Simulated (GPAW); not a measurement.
## 1T-GeClBr monolayer: simulated STM images

Wanted: filled- and empty-state images of 1T-GeClBr monolayer, with its work function.

Program: GPAW 26.7.0. Level of theory: GPAW, PAW setups; layer in a repeated cell with vacuum, relaxation of atoms and in-plane cell, in the first sound run; inputs show where later runs differ. Results are calculated unless marked as measured.

## (1) Set-up

The cell holds 3 atoms: 1 Br, 1 Ge and 1 Cl. Cell: a = 3.164 Å, b = 3.164 Å, c = 16.684 Å, α = 90.0°, β = 90.0°, γ = 120.0°. Vacuum lies along c.

## (2) Relaxation

The atoms are relaxed first, since the surface dipole, and with it the work function, follows the positions of the outer layers.

Contents of run.py:

```python
import json
import numpy as np
from ase import Atoms
from ase.filters import FrechetCellFilter
from ase.optimize import BFGS
from gpaw import GPAW, PW

slab = Atoms(
    ['Br', 'Ge', 'Cl'],
    positions=[
        [1.58182, 0.91326, 7.00000],
        [0.00000, 0.00000, 8.49445],
        [-0.00000, 1.82653, 9.68449]],
    cell=[[3.16364, 0.0, 0.0], [-1.58182, 2.73979, 0.0], [0.0, 0.0, 16.6845]],
    pbc=[True, True, True])

slab.calc = GPAW(mode=PW(600), xc='PBE', kpts={'size': (12, 12, 1), 'gamma': True},
                 occupations={'name': 'fermi-dirac', 'width': 0.05}, nbands='200%',
                 convergence={'density': 1e-05}, maxiter=200,
                 symmetry={'tolerance': 1e-3}, txt='slab.txt')
result = {}
# The in-plane cell is free; stress needs a cell that repeats along all three vectors
path = []
opt = BFGS(FrechetCellFilter(slab, mask=[1, 1, 0, 0, 0, 1]), maxstep=0.2)
opt.attach(lambda: path.append((slab.get_potential_energy(), slab.positions.tolist(), slab.get_forces().tolist())))
result['relaxed'] = bool(opt.run(fmax=0.02, steps=45))
result['path'] = path
result['cell'] = slab.cell.tolist()
print('in-plane lattice', slab.cell.cellpar().round(4)[[0, 1, 5]])
energy = slab.get_potential_energy()
fermi = slab.calc.get_fermi_level()
v = slab.calc.get_electrostatic_potential().mean((0, 1)) - fermi
n = slab.calc.get_pseudo_density().mean((0, 1))
L = slab.cell[2, 2]
z = np.arange(len(v)) * L / len(v)
low, high = slab.positions[:, 2].min(), slab.positions[:, 2].max()
below, above = np.interp([low - 4.8, high + 4.8], z, v)
slopes = [np.interp(x, z, np.gradient(v, z)) for x in (low - 4.8, high + 4.8)]
eps = np.array([[slab.calc.get_eigenvalues(k, s) for k in range(len(slab.calc.get_ibz_k_points()))]
                for s in range(slab.calc.get_number_of_spins())]) - fermi
top, bottom = eps[eps < 0].max(), eps[eps > 0].min()
dipole = slab.get_dipole_moment()[2]
print(f'energy {energy:.4f} eV, Fermi level {fermi:.4f} eV, dipole {dipole:.5f} e A')
print(f'potential 4.8 A off the faces, from the Fermi level: lower {below:.4f} eV, upper {above:.4f} eV')
print(f'slope of the potential there: lower {slopes[0]:.5f}, upper {slopes[1]:.5f} eV/A')
print(f'nearest levels on the mesh: {top:.4f} and {bottom:.4f} eV')
print('magnetic moment', round(slab.get_magnetic_moment(), 3))
result.update(energy=energy, fermi=fermi, dipole=dipole, below=below, above=above, slopes=slopes, edges=[top, bottom],
              z=z.tolist(), v=v.tolist(), n=n.tolist(), positions=slab.positions.tolist(),
              forces=slab.get_forces(apply_constraint=False).tolist(), moments=slab.get_magnetic_moments().tolist())
json.dump(result, open('result.json', 'w'))
```

Run with:

```sh
OMP_NUM_THREADS=1 OPENBLAS_NUM_THREADS=1 python run.py
```

Output:

```text
Step          Energy          fmax
BFGS:    0       -4.305524        8.067428
BFGS:    1       -6.903656        5.403432
BFGS:    2       -9.244214        2.215882
BFGS:    3       -9.746027        0.967398
BFGS:    4       -9.836307        0.450920
BFGS:    5       -9.853078        0.478483
BFGS:    6       -9.868974        0.518231
BFGS:    7       -9.899441        0.525394
BFGS:    8       -9.936577        0.490901
BFGS:    9       -9.965990        0.327014
BFGS:   10       -9.975265        0.227687
BFGS:   11       -9.976826        0.177447
BFGS:   12       -9.977905        0.098215
BFGS:   13       -9.978577        0.030019
BFGS:   14       -9.978877        0.009432
in-plane lattice [  3.9923   3.9923 120.    ]
energy -9.9789 eV, Fermi level -2.4910 eV, dipole -0.02921 e A
potential 4.8 A off the faces, from the Fermi level: lower 5.5523 eV, upper 5.6460 eV
slope of the potential there: lower -0.02347, upper -0.02325 eV/A
nearest levels on the mesh: -1.2349 and 1.3069 eV
magnetic moment 0.0
```

The job ended after 9.9 min (1 thread of Intel Xeon Platinum 8375C at 2.90GHz (Ice Lake), shared host; peak memory 0.41 GiB).

Numbers from this step:

* dipole along the normal: -0.02921 e·Å
* levels nearest the Fermi level on the mesh: -1.235, 1.307 eV from the Fermi level

Table of electrostatic potential energy of an electron (without an applied field's), less the Fermi level, planar mean by z:

z (Å), electrostatic potential energy of an electron (without an applied field's), less the Fermi level, planar mean (eV) and a bar from the least value:
```
      0.0        5.6 ##############################
      0.5        5.6 ##############################
      1.0        5.6 ##############################
      1.5        5.6 ##############################
      2.0        5.6 ##############################
      2.5        5.5 ##############################
      3.0        5.5 ##############################
      3.5        5.5 ##############################
      4.0        5.5 ##############################
      4.5        5.5 ##############################
      5.0        5.4 #############################
      5.5        4.9 ############################
      6.0        2.5 ########################
      6.5       -5.9 ########
      7.0       -9.2 ##
      7.5       -2.0 ################
      8.0       -4.4 ###########
      8.5      -10.4 
      9.0       -3.8 ############
      9.5       -4.8 ###########
     10.0       -9.4 ##
     10.5        1.4 ######################
     11.0        4.9 #############################
     11.5        5.6 ##############################
     12.0        5.7 ##############################
     12.5        5.7 ##############################
     13.0        5.7 ##############################
     13.5        5.7 ##############################
     14.0        5.7 ##############################
     14.5        5.7 ##############################
     15.0        5.6 ##############################
     15.5        5.6 ##############################
     16.0        5.6 ##############################
     16.5        5.6 ##############################
```

The pseudo valence density, planar mean by z:

z (Å), pseudo valence density, planar mean (e/Å³) and a bar:
```
        3      0.000 
        4      0.000 
        5      0.007 #
        6      0.153 ##############
        7      0.301 ###########################
        8      0.232 #####################
        9      0.272 ########################
       10      0.336 ##############################
       11      0.053 #####
       12      0.002 
       13      0.000 
       14      0.000
```

The relaxation lowered the energy of the cell by 5.67 eV (energies extrapolated to zero smearing; the optimiser's log prints free energies). The largest force left on a free atom is 0.0037 eV/Å.

## (3) Plane waves, PBE

The work function is the vacuum plateau of the electrostatic potential less the Fermi level; a dipole layer lets the two faces have plateaus of their own.

This step: GPAW, PAW setups; slab in vacuum (GPAW 26.7.0).

The cell differs from the one that the last finished run ended in (c 16.684 → 17.076 Å).

Contents of run.py:

```python
import json
import numpy as np
from ase import Atoms
from ase.dft.stm import STM
from gpaw import GPAW, PW

slab = Atoms(
    ['Br', 'Ge', 'Cl'],
    positions=[
        [1.99614, 1.15247, 7.00000],
        [0.00000, 0.00000, 8.64695],
        [0.00000, 2.30495, 10.07576]],
    cell=[[3.99229, -0.0, 0.0], [-1.99614, 3.45742, 0.0], [0.0, 0.0, 17.0758]],
    pbc=[True, True, False])

slab.calc = GPAW(mode=PW(400), xc='PBE', kpts={'size': (12, 12, 1), 'gamma': True},
                 occupations={'name': 'fermi-dirac', 'width': 0.05}, nbands='200%',
                 convergence={'density': 1e-05}, maxiter=200,
                 poissonsolver={'dipolelayer': 'xy'},
                 symmetry={'tolerance': 1e-3}, txt='slab.txt')
result = {}
energy = slab.get_potential_energy()
fermi = slab.calc.get_fermi_level()
v = slab.calc.get_electrostatic_potential().mean((0, 1)) - fermi
n = slab.calc.get_pseudo_density().mean((0, 1))
L = slab.cell[2, 2]
z = np.arange(len(v)) * L / len(v)
low, high = slab.positions[:, 2].min(), slab.positions[:, 2].max()
below, above = np.interp([low - 4.8, high + 4.8], z, v)
slopes = [np.interp(x, z, np.gradient(v, z)) for x in (low - 4.8, high + 4.8)]
eps = np.array([[slab.calc.get_eigenvalues(k, s) for k in range(len(slab.calc.get_ibz_k_points()))]
                for s in range(slab.calc.get_number_of_spins())]) - fermi
top, bottom = eps[eps < 0].max(), eps[eps > 0].min()
dipole = slab.get_dipole_moment()[2]
print(f'energy {energy:.4f} eV, Fermi level {fermi:.4f} eV, dipole {dipole:.5f} e A')
print(f'potential 4.8 A off the faces, from the Fermi level: lower {below:.4f} eV, upper {above:.4f} eV')
print(f'slope of the potential there: lower {slopes[0]:.5f}, upper {slopes[1]:.5f} eV/A')
print(f'nearest levels on the mesh: {top:.4f} and {bottom:.4f} eV')
print('magnetic moment', round(slab.get_magnetic_moment(), 3))
result.update(energy=energy, fermi=fermi, dipole=dipole, below=below, above=above, slopes=slopes, edges=[top, bottom],
              z=z.tolist(), v=v.tolist(), n=n.tolist(), positions=slab.positions.tolist(),
              forces=slab.get_forces(apply_constraint=False).tolist(), moments=slab.get_magnetic_moments().tolist())

# Images need the states of the whole zone, up to time reversal
slab.calc = slab.calc.fixed_density(symmetry={'point_group': False}, txt='states.txt', nbands='290%',
                                    convergence={'bands': 'CBM+1.8'})
stm = STM(slab)
result['stm'] = []
for bias in [-2.0, -1.0, 1.5]:
    height = high + 4.0
    current = stm.get_averaged_current(bias, height)
    x, y, h = stm.scan(bias, current)
    i, f = divmod(height / L * stm.ldos.shape[2], 1)
    I = abs((1 - f) * stm.ldos[:, :, int(i)] + f * stm.ldos[:, :, int(i) + 1])
    print(f'bias {bias} V: mean current at 4.0 A {current:.4e}, corrugation {np.ptp(h):.4f} A')
    result['stm'].append(dict(bias=bias, current=current, h=(h - high).tolist(), I=I.tolist()))
json.dump(result, open('result.json', 'w'))
```

Output:

```text
energy -9.9439 eV, Fermi level -2.1977 eV, dipole -0.02119 e A
potential 4.8 A off the faces, from the Fermi level: lower 5.0933 eV, upper 5.3777 eV
slope of the potential there: lower -0.00015, upper 0.00011 eV/A
nearest levels on the mesh: -1.6010 and 0.9413 eV
magnetic moment 0.0
bias -2.0 V: mean current at 4.0 A 2.8841e-07, corrugation 0.1889 A
bias -1.0 V: mean current at 4.0 A 0.0000e+00, corrugation 0.0000 A
bias 1.5 V: mean current at 4.0 A 2.1115e-07, corrugation 0.1302 A
```

Elapsed: 77 s, on 1 thread; peak memory 0.45 GiB.

This step gave:

```yaml
dipole_along_the_normal: -0.02119 e·Å
levels_nearest_the_fermi_level_on_the_mesh: -1.601, 0.9413 eV from the Fermi level
upper_work_function: 5.378 eV
lower_work_function: 5.093 eV
corrugation_minus_2: 0.1889 Å
corrugation_1p5: 0.1302 Å
upper_ionisation_energy: 6.979 eV
```

The electrostatic potential energy of an electron (without an applied field's), less the Fermi level, planar mean by z:

| z (Å) | electrostatic potential energy of an electron (without an applied field's), less the Fermi level, planar mean (eV) |
| --- | --- |
| 0.0 | 5.24 |
| 0.5 | 5.09 |
| 1.0 | 5.09 |
| 1.5 | 5.09 |
| 2.0 | 5.09 |
| 2.5 | 5.09 |
| 3.0 | 5.09 |
| 3.5 | 5.09 |
| 4.0 | 5.09 |
| 4.5 | 5.08 |
| 5.0 | 5.02 |
| 5.5 | 4.74 |
| 6.0 | 3.38 |
| 6.5 | -2.48 |
| 7.0 | -10.7 |
| 7.5 | -4.35 |
| 8.0 | -2.68 |
| 8.5 | -9.87 |
| 9.0 | -6.74 |
| 9.5 | -3.09 |
| 10.0 | -10.5 |
| 10.5 | -2.25 |
| 11.0 | 3.86 |
| 11.5 | 5.09 |
| 12.0 | 5.32 |
| 12.5 | 5.37 |
| 13.0 | 5.38 |
| 13.5 | 5.38 |
| 14.0 | 5.38 |
| 14.5 | 5.38 |
| 15.0 | 5.38 |
| 15.5 | 5.38 |
| 16.0 | 5.38 |
| 16.5 | 5.38 |

The pseudo valence density, planar mean by z:

z (Å), pseudo valence density, planar mean (e/Å³) and a bar:
```
        3      0.000 
        4      0.000 
        5      0.004 
        6      0.094 ########
        7      0.283 #########################
        8      0.245 #####################
        9      0.209 ##################
       10      0.342 ##############################
       11      0.098 #########
       12      0.003 
       13      0.000 
       14      0.000
```

Tip height over the top atom over a1 and a2. Sample bias -2 V, constant current at the mean current 4.0 Å over the top atom.

Ten even steps from '_' (3.94 Å) to '@' (4.12 Å):
```
______..::----==++++++++==----::..______
____..::--==++**********++==--::..______
__..::--==++**##%%%%##**++==--::..______
..::--==++##%%%%@@%%%%##++==--::........
::--==++##%%@@@@@@@@%%##++==--::........
::--++**%%@@@@@@@@@@%%**++--::..........
--==**##%%@@@@@@@@%%##**==--::........::
--++**%%@@@@@@@@@@%%**++--::..........::
--++**%%%%@@@@%%%%**++--::............::
--++**##%%%%%%##**++----::..______..::--
--++****####****++----::..________..::--
--==++++++++++==--::::..__________..::::
----========----::....____________....::
::----------::::....______________....::
::::::::::::........____________........
....................__________..........
________................................
________............::::::............__
________......::::::----::::::......____
________..::::--------------::::..______
```
Columns: a1 from 0 to 0.95; rows upwards: a2 from 0 to 0.95.

Local density of states summed over the bias window over a1 and a2. Sample bias -2 V, constant height 4.0 Å over the top atom.

Ten even steps from '0' (2.31 × 1e-7 arbitrary) to '9' (4.10 × 1e-7 arbitrary):
```
00012234455443221000
00123455666554321000
11234567777654321100
12345688888654321111
12456899998654211111
23568999998653211111
34578999987543111111
34678999876432111112
35678998765321111112
45678887654311000113
34566665433210000123
34555554321100000112
33444433211000000112
22333221110000000111
12222111110000001111
11111111110000011111
10011111111111111111
00001111111211111110
00001111223322111100
00011123334333211100
```
Columns: a1 from 0 to 0.95; rows upwards: a2 from 0 to 0.95.

Tip height over the top atom over a1 and a2. Sample bias 1.5 V, constant current at the mean current 4.0 Å over the top atom.

Ten even steps from '0' (3.93 Å) to '9' (4.06 Å):
```
99876555433455567899
88865444323444568889
87654332222334567888
76543222122234567888
65432221122234567887
55432200022345566666
55422100122455565565
54321101123455565655
43222222223445666654
33322222333456666654
44432234444556666554
55433345545556765554
55444455556668866655
55555555566678766655
66666666666666666666
77877765566656665567
88888865666556665688
89888866555555566888
99988765544445567889
99887655543455567889
```
Columns: a1 from 0 to 0.95; rows upwards: a2 from 0 to 0.95.

Local density of states summed over the bias window over a1 and a2. Sample bias 1.5 V, constant height 4.0 Å over the top atom.

Values in units of 1e-7 arbitrary, 12 rows by 16 columns, each cell a mean:
```
2.3 2.3 2.2 2.2 2.1 2.1 2.0 2.0 2.0 2.0 2.1 2.1 2.2 2.3 2.3 2.3
2.3 2.2 2.1 2.0 2.0 2.0 1.9 1.9 2.0 2.0 2.0 2.1 2.2 2.3 2.3 2.3
2.2 2.1 2.0 2.0 1.9 1.9 1.9 1.9 1.9 2.0 2.0 2.1 2.2 2.2 2.3 2.3
2.1 2.1 2.0 1.9 1.9 1.9 1.9 1.9 2.0 2.0 2.1 2.1 2.2 2.2 2.2 2.2
2.1 2.0 1.9 1.9 1.9 1.9 1.9 1.9 2.0 2.0 2.1 2.1 2.1 2.1 2.1 2.1
2.0 2.0 1.9 1.9 1.9 1.9 1.9 2.0 2.0 2.1 2.1 2.2 2.2 2.2 2.1 2.1
2.0 2.0 2.0 2.0 2.0 2.0 2.0 2.0 2.1 2.1 2.1 2.2 2.2 2.1 2.1 2.1
2.1 2.1 2.1 2.0 2.1 2.1 2.1 2.1 2.1 2.2 2.2 2.2 2.2 2.1 2.1 2.1
2.1 2.1 2.2 2.1 2.1 2.1 2.1 2.2 2.2 2.2 2.2 2.2 2.2 2.2 2.1 2.2
2.2 2.3 2.3 2.2 2.2 2.2 2.1 2.2 2.2 2.1 2.1 2.2 2.2 2.1 2.2 2.2
2.3 2.3 2.3 2.3 2.2 2.2 2.1 2.1 2.1 2.1 2.1 2.1 2.2 2.2 2.3 2.3
2.4 2.3 2.3 2.3 2.2 2.1 2.1 2.1 2.0 2.1 2.1 2.1 2.2 2.2 2.3 2.3
```
Columns: a1 from 0 to 0.95; rows upwards: a2 from 0 to 0.95.

The layer is gapped, so the Fermi level lies somewhere inside the gap, set by smearing and numerics, and these work functions are no property of the material; the band edges below the vacuum level are. The potential is flat to 1.5e-4 eV/Å where it is read, so the vacuum is wide enough. At -1 V the search found no usable constant-current contour near the set height, since the window lies inside the gap and carries no current, so the printed corrugation is no image; it is left out.

## (4) A changed run

One more run, with changed settings.

run.py: that of step 3 with these lines changed.

```diff
@@ -3,4 +3,4 @@
 from ase import Atoms
-from ase.dft.stm import STM
 from gpaw import GPAW, PW
+from gpaw.external import ConstantElectricField
 
@@ -13,3 +13,3 @@
     cell=[[3.99229, -0.0, 0.0], [-1.99614, 3.45742, 0.0], [0.0, 0.0, 17.0758]],
-    pbc=[True, True, False])
+    pbc=[True, True, True])
 
@@ -17,4 +17,4 @@
                  occupations={'name': 'fermi-dirac', 'width': 0.05}, nbands='200%',
-                 convergence={'density': 1e-05}, maxiter=200,
-                 poissonsolver={'dipolelayer': 'xy'},
+                 convergence={'density': 1e-05}, maxiter=75,
+                 external=ConstantElectricField(0.1, [0, 0, 1]),
                  symmetry={'tolerance': 1e-3}, txt='slab.txt')
@@ -42,16 +42,2 @@
               forces=slab.get_forces(apply_constraint=False).tolist(), moments=slab.get_magnetic_moments().tolist())
-
-# Images need the states of the whole zone, up to time reversal
-slab.calc = slab.calc.fixed_density(symmetry={'point_group': False}, txt='states.txt', nbands='290%',
-                                    convergence={'bands': 'CBM+1.8'})
-stm = STM(slab)
-result['stm'] = []
-for bias in [-2.0, -1.0, 1.5]:
-    height = high + 4.0
-    current = stm.get_averaged_current(bias, height)
-    x, y, h = stm.scan(bias, current)
-    i, f = divmod(height / L * stm.ldos.shape[2], 1)
-    I = abs((1 - f) * stm.ldos[:, :, int(i)] + f * stm.ldos[:, :, int(i) + 1])
-    print(f'bias {bias} V: mean current at 4.0 A {current:.4e}, corrugation {np.ptp(h):.4f} A')
-    result['stm'].append(dict(bias=bias, current=current, h=(h - high).tolist(), I=I.tolist()))
 json.dump(result, open('result.json', 'w'))
```

Output:

```text
energy -9.9436 eV, Fermi level -2.3123 eV, dipole 0.01737 e A
potential 4.8 A off the faces, from the Fermi level: lower 5.3827 eV, upper 5.3242 eV
slope of the potential there: lower 0.01317, upper 0.01344 eV/A
nearest levels on the mesh: -1.4950 and 1.0468 eV
magnetic moment 0.0
```

Run time: 49 s. Hardware: 1 thread; peak memory 0.36 GiB.

The run finished. A setting was moved off its sound value on purpose, so it serves as a test and not as the result.

The fault put into the input: a field without a dipole layer in a repeating cell (field = 0.1, dipole = false and pbc_z = true).

The two runs compared:

| quantity | this run | sound run | difference |
| --- | --- | --- | --- |
| dipole along the normal (e·Å) | 0.017373 | -0.021195 | 0.0386 |

The two runs differ clearly in the dipole along the normal: 0.0174 e·Å against -0.0212 e·Å.

## (5) Summary of results

* work function, upper and lower face (Fermi level placed in the gap by the smearing): 5.378 and 5.093 eV
* ionisation energy from the upper face (highest filled level on the mesh): 6.98 eV
* electron affinity from the upper face (lowest empty Kohn-Sham level on the mesh): 4.44 eV
* dipole along the normal: -0.0212 e Å
* corrugation at -2 V: 0.189 Å
* corrugation at 1.5 V: 0.130 Å

In words: The corrugation at constant current is largest at -2 V, where the tip height varies by 0.19 Å over the cell. Negative sample bias images filled states, positive bias empty ones. The two faces differ by 0.28 eV, the step that the slab's dipole makes (e p/(ε0 A) gives 0.28 eV), so the dipole layer is needed. The levels nearest the Fermi level on the mesh lie 2.54 eV apart, so the slab is gapped there: the smearing puts the Fermi level inside the gap, and from either face the ionisation energy is the work function plus 1.6 eV. Both are Kohn-Sham levels on the mesh, and semilocal gaps are too small, so the affinity tends to come out too large and the ionisation energy too small. The images are of Tersoff-Hamann type: an s-wave tip, no tip-sample forces, heights closer than in a microscope. The starting lattice was a guess from atomic radii; the relaxation moved it by 26 %. The relaxation of atoms and cell ran in a fully periodic cell without the dipole layer, so the atoms of this polar layer felt a small spurious field. Biases count from a Fermi level whose place in the gap is arbitrary, so only their reach past the band edges has a meaning. The layer's cell and atoms come from the relaxation; spin-orbit coupling and temperature are left out.

[Logs are printed without paths, hosts, clocks, repeated set-up lines and the standing remarks that a program may print on its own settings, such as how far it seeks lower states.]

[Hosts, paths, dates, database ids (printed as entryN), source tags and the programs' standing remarks are cut or masked in the printed files.]
